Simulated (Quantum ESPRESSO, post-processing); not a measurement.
# 1T-SnSSe, 1 layer: a series in the field along the normal, part 4 of 4

Aim: how the results for 1T-SnSSe, 1 layer change with the field along the normal.

Quantum ESPRESSO 7.5; plane-wave DFT, PBE, GBRV ultrasoft pseudopotentials.

So far. Step 2 (Variable-cell relaxation of the reference):  The last row is no step: it is a fresh SCF in the final cell with a new plane-wave basis, +12 meV from the row before, a sign that the cell is biased by the basis (Pulay stress). Step 5 (Band structure, 0 V/Å): Along this path the valence top lies at Γ and the conduction bottom at M.

## (7) SCF with pw.x, 0.4 V/Å

Contents of m9.scf.in:

```
&control
  prefix = 'm9.scf'
  outdir = './out'
  pseudo_dir = './pseudo'
  calculation = 'scf'
  tprnfor = .true.
  tefield = .true.
  dipfield = .true.
/
&system
  ibrav = 0
  nat = 3
  ntyp = 3
  ecutwfc = 40
  ecutrho = 200
  occupations = 'smearing'
  smearing = 'fd'
  degauss = 0.002
  edir = 3
  emaxpos = 0.97
  eopreg = 0.04
  eamp = 0.00777876
  nbnd = 19
/
&electrons
  conv_thr = 1e-09
  mixing_beta = 0.4
  electron_maxstep = 120
  mixing_mode = 'plain'
  startingpot = 'file'
/
ATOMIC_SPECIES
  Se  78.9710  se_pbe_v1.uspp.F.UPF
  Sn  118.7100  sn_pbe_v1.4.uspp.F.UPF
  S   32.0600  s_pbe_v1.4.uspp.F.UPF
CELL_PARAMETERS angstrom
  3.72505982100000 0.00000000000000 0.00000000000000
  -1.86252991000000 3.22599643500000 0.00000000000000
  0.00000000000000 0.00000000000000 19.04787102000000
ATOMIC_POSITIONS crystal
  Se  0.666666666700 0.333333333300 0.419577493900
  Sn  0.000000000000 0.000000000000 0.505032158500
  S   0.333333333300 0.666666666700 0.582189444300
K_POINTS automatic
  6 6 1 0 0 0
```

The run is started by

```console
$ cp -r out/m0.scf.save out/m9.scf.save
$ OMP_NUM_THREADS=1 mpirun -n 4 pw.x -nk 2 -in m9.scf.in > m9.scf.out
```

The program printed:

```text
[banner, memory and clock lines left out]
Program PWSCF v.7.5 starts
[...]
number of electrons       =        26.00
     number of Kohn-Sham states=           19
     kinetic-energy cutoff     =      40.0000  Ry
     charge density cutoff     =     200.0000  Ry
[...]
number of k points=    20  Fermi-Dirac smearing, width (Ry)=  0.0020
[...]
Dense  grid:    73663 G-vectors     FFT dimensions: (  32,  32, 180)
[...]
The initial density is read from file :
[...]
negative rho (up, down):  2.461E-04 0.000E+00
[...]
Starting wfcs are   17 randomized atomic wfcs +    2 random wfcs
[...]
negative rho (up, down):  2.392E-04 0.000E+00
[...]
estimated scf accuracy    <       0.12538100 Ry
[...]
negative rho (up, down):  2.261E-04 0.000E+00
[...]
estimated scf accuracy    <       1.12186735 Ry
[...]
negative rho (up, down):  2.293E-04 0.000E+00
[...]
estimated scf accuracy    <       0.00080662 Ry
[...]
negative rho (up, down):  2.346E-04 0.000E+00
[...]
estimated scf accuracy    <       0.00038974 Ry
[...]
negative rho (up, down):  2.376E-04 0.000E+00
[...]
estimated scf accuracy    <       0.00001922 Ry
[...]
negative rho (up, down):  2.392E-04 0.000E+00
[...]
estimated scf accuracy    <       0.00000456 Ry
[...]
negative rho (up, down):  2.398E-04 0.000E+00
[...]
estimated scf accuracy    <       0.00000063 Ry
[...]
negative rho (up, down):  2.401E-04 0.000E+00
[...]
estimated scf accuracy    <       0.00000003 Ry
[...]
negative rho (up, down):  2.403E-04 0.000E+00
[...]
estimated scf accuracy    <       0.00000001 Ry
[...]
negative rho (up, down):  2.405E-04 0.000E+00
[...]
Computed dipole along edir(3) :
        Dipole                0.2127 Ry au,          0.5406 Debye
        Dipole field          0.0017 Ry au,
        E field amplitude [Ha a.u.]:  7.7788E-03
        Potential amp.        0.4180 Ry
        Total length         34.5554 bohr
[...]
the Fermi energy is    -1.5569 ev
!    total energy              =    -227.01360411 Ry
     estimated scf accuracy    <          8.7E-10 Ry
     smearing contrib. (-TS)   =      -0.00000000 Ry
     internal energy E=F+TS    =    -227.01360411 Ry
[...]
one-electron contribution =    -790.99022957 Ry
     hartree contribution      =     402.18420440 Ry
     xc contribution           =     -81.20771239 Ry
     ewald contribution        =     243.00307455 Ry
     electric field correction =      -0.00294110 Ry
     convergence has been achieved in  10 iterations
     negative rho (up, down):  2.405E-04 0.000E+00
[...]
Total force =     0.007114     Total SCF correction =     0.000165
[...]
```

The job ended after 20 s (4 MPI ranks of Intel Xeon Platinum 8488C (Sapphire Rapids), shared host; peak memory 0.48 GiB; 79 s of CPU time).

Numbers from this step:

```
free energy                          : -3088.6774 eV
Fermi energy                         : -1.557 eV
dipole along the normal              : 0.1125 e·Å
valence top, on the run's zero       : -2.007 eV
conduction bottom, on the run's zero : -1.099 eV
gap by band count                    : 0.9086 eV
```

## (8) Self-consistent run, -0.4 V/Å

m10.scf.in is the input of step 7 with these lines changed:

```diff
@@ -1,3 +1,3 @@
 &control
-  prefix = 'm9.scf'
+  prefix = 'm10.scf'
   outdir = './out'
@@ -21,3 +21,3 @@
   eopreg = 0.04
-  eamp = 0.00777876
+  eamp = -0.00777876
   nbnd = 19
```

The run is started by

```console
$ cp -r out/m0.scf.save out/m10.scf.save
$ OMP_NUM_THREADS=1 mpirun -n 4 pw.x -nk 2 -in m10.scf.in > m10.scf.out
```

The program printed:

```text
[banner, memory and clock lines left out]
Program PWSCF v.7.5 starts
[...]
number of electrons       =        26.00
     number of Kohn-Sham states=           19
     kinetic-energy cutoff     =      40.0000  Ry
     charge density cutoff     =     200.0000  Ry
[...]
number of k points=    20  Fermi-Dirac smearing, width (Ry)=  0.0020
[...]
Dense  grid:    73663 G-vectors     FFT dimensions: (  32,  32, 180)
[...]
The initial density is read from file :
[...]
negative rho (up, down):  2.461E-04 0.000E+00
[...]
Starting wfcs are   17 randomized atomic wfcs +    2 random wfcs
[...]
negative rho (up, down):  2.400E-04 0.000E+00
[...]
estimated scf accuracy    <       0.12612407 Ry
[...]
negative rho (up, down):  2.479E-04 0.000E+00
[...]
estimated scf accuracy    <       0.90472581 Ry
[...]
negative rho (up, down):  2.460E-04 0.000E+00
[...]
estimated scf accuracy    <       0.00056325 Ry
[...]
negative rho (up, down):  2.476E-04 0.000E+00
[...]
estimated scf accuracy    <       0.00011705 Ry
[...]
negative rho (up, down):  2.474E-04 0.000E+00
[...]
estimated scf accuracy    <       0.00002147 Ry
[...]
negative rho (up, down):  2.481E-04 0.000E+00
[...]
estimated scf accuracy    <       0.00000535 Ry
[...]
negative rho (up, down):  2.480E-04 0.000E+00
[...]
estimated scf accuracy    <       0.00000069 Ry
[...]
negative rho (up, down):  2.479E-04 0.000E+00
[...]
estimated scf accuracy    <       0.00000004 Ry
[...]
negative rho (up, down):  2.478E-04 0.000E+00
[...]
estimated scf accuracy    <          5.6E-09 Ry
[...]
negative rho (up, down):  2.475E-04 0.000E+00
[...]
Computed dipole along edir(3) :
        Dipole               -0.2961 Ry au,         -0.7525 Debye
        Dipole field         -0.0024 Ry au,
        E field amplitude [Ha a.u.]: -7.7788E-03
        Potential amp.       -0.3711 Ry
        Total length         34.5554 bohr
[...]
the Fermi energy is    -1.6073 ev
!    total energy              =    -227.01490443 Ry
     estimated scf accuracy    <          2.4E-10 Ry
     smearing contrib. (-TS)   =      -0.00000000 Ry
     internal energy E=F+TS    =    -227.01490443 Ry
[...]
one-electron contribution =    -791.11790439 Ry
     hartree contribution      =     402.31277736 Ry
     xc contribution           =     -81.20895902 Ry
     ewald contribution        =     243.00307455 Ry
     electric field correction =      -0.00389294 Ry
     convergence has been achieved in  10 iterations
     negative rho (up, down):  2.475E-04 0.000E+00
[...]
Total force =     0.007986     Total SCF correction =     0.000037
[...]
```

It took 18 s on 4 MPI ranks; peak memory 0.42 GiB; 72 s of CPU time.

Read from the output:

| Property | Result |
| --- | --- |
| free energy | -3088.6951 eV |
| Fermi energy | -1.607 eV |
| dipole along the normal | -0.1567 e·Å |
| valence top, on the run's zero | -2.028 eV |
| conduction bottom, on the run's zero | -1.177 eV |
| gap by band count | 0.8513 eV |

## (9) The series side by side

The series in one table, energies over the lowest:

```tsv
the field along the normal	dipole (e Å)	gap along the path (eV)	upper vacuum line at the top atoms, over the zero (eV)	lower vacuum line at the bottom atoms, over the zero (eV)	energy (eV)
-0.4 V/Å	-0.1567	0.8513	6.58	5.46	0.0000
-0.3 V/Å	-0.1231	0.8588	6.492	5.569	0.0140
-0.2 V/Å	-0.08938	0.8659	6.405	5.679	0.0246
-0.1 V/Å	-0.05575	0.8731	6.32	5.79	0.0319
-0.05 V/Å	-0.03893	0.8768	6.278	5.846	0.0342
0 V/Å	-0.02213	0.8804	6.236	5.902	0.0358
0.05 V/Å	-0.005351	0.8842	6.194	5.959	0.0364
0.1 V/Å	0.01145	0.8878	6.153	6.016	0.0363
0.2 V/Å	0.04516	0.8947	6.071	6.131	0.0335
0.3 V/Å	0.07888	0.9015	5.989	6.248	0.0273
0.4 V/Å	0.1125	0.9087	5.91	6.365	0.0177
```

## (10) Worked from the printed numbers

4πα/A = 180.95 × 0.3360 e Å²/V / 12.017 Å² = 5.06 Å.

In linear response the energy changes by −(p₀ + p)E/2: at 0.2 V/Å, −(-0.0221 + 0.0452) × 0.2/2 = -0.0023 eV; the runs give -0.0023 eV.

## (11) Summary of results

```yaml
4pi_alpha_a_from_the_weak_fields: 5.06 Å
gap_along_the_path_at_minus_0p4_v_a_and_at_0p4_v_a: 0.85, 0.91 eV
upper_vacuum_line_at_the_top_atoms_over_the_zero_at_minus_0p4_v_a_and_at_0p4_v_a: 6.58, 5.91 eV
lower_vacuum_line_at_the_bottom_atoms_over_the_zero_at_minus_0p4_v_a_and_at_0p4_v_a: 5.46, 6.37 eV
```

What this shows: The series holds 11 members; 4πα/A from the weak fields: 5.06 Å (PBE, GBRV ultrasoft). The strongest fields leave the weak-field line by 0.2 % of the induced dipole. From -0.4 V/Å to 0.4 V/Å the gap along the path rises from 0.85 to 0.91 eV. From -0.4 V/Å to 0.4 V/Å the upper vacuum line at the top atoms, over the zero falls from 6.58 to 5.91 eV. From -0.4 V/Å to 0.4 V/Å the lower vacuum line at the bottom atoms, over the zero rises from 5.46 to 6.37 eV. Ions are held; semilocal gaps are too small; in strong fields empty levels can belong to the vacuum.

[Logs are printed without paths, hosts, clocks, repeated set-up lines and the standing remarks that a program may print on its own settings, such as how far it seeks lower states.]

[Hosts, paths, dates, database ids (printed as entryN), source tags and the programs' standing remarks are cut or masked in the printed files.]

[Maps of the electrostatic potential energy from the unnamed code leave out the sawtooth potential of an applied field or a dipole correction, so their vacuum need not be flat; planar profiles and work functions include it.]
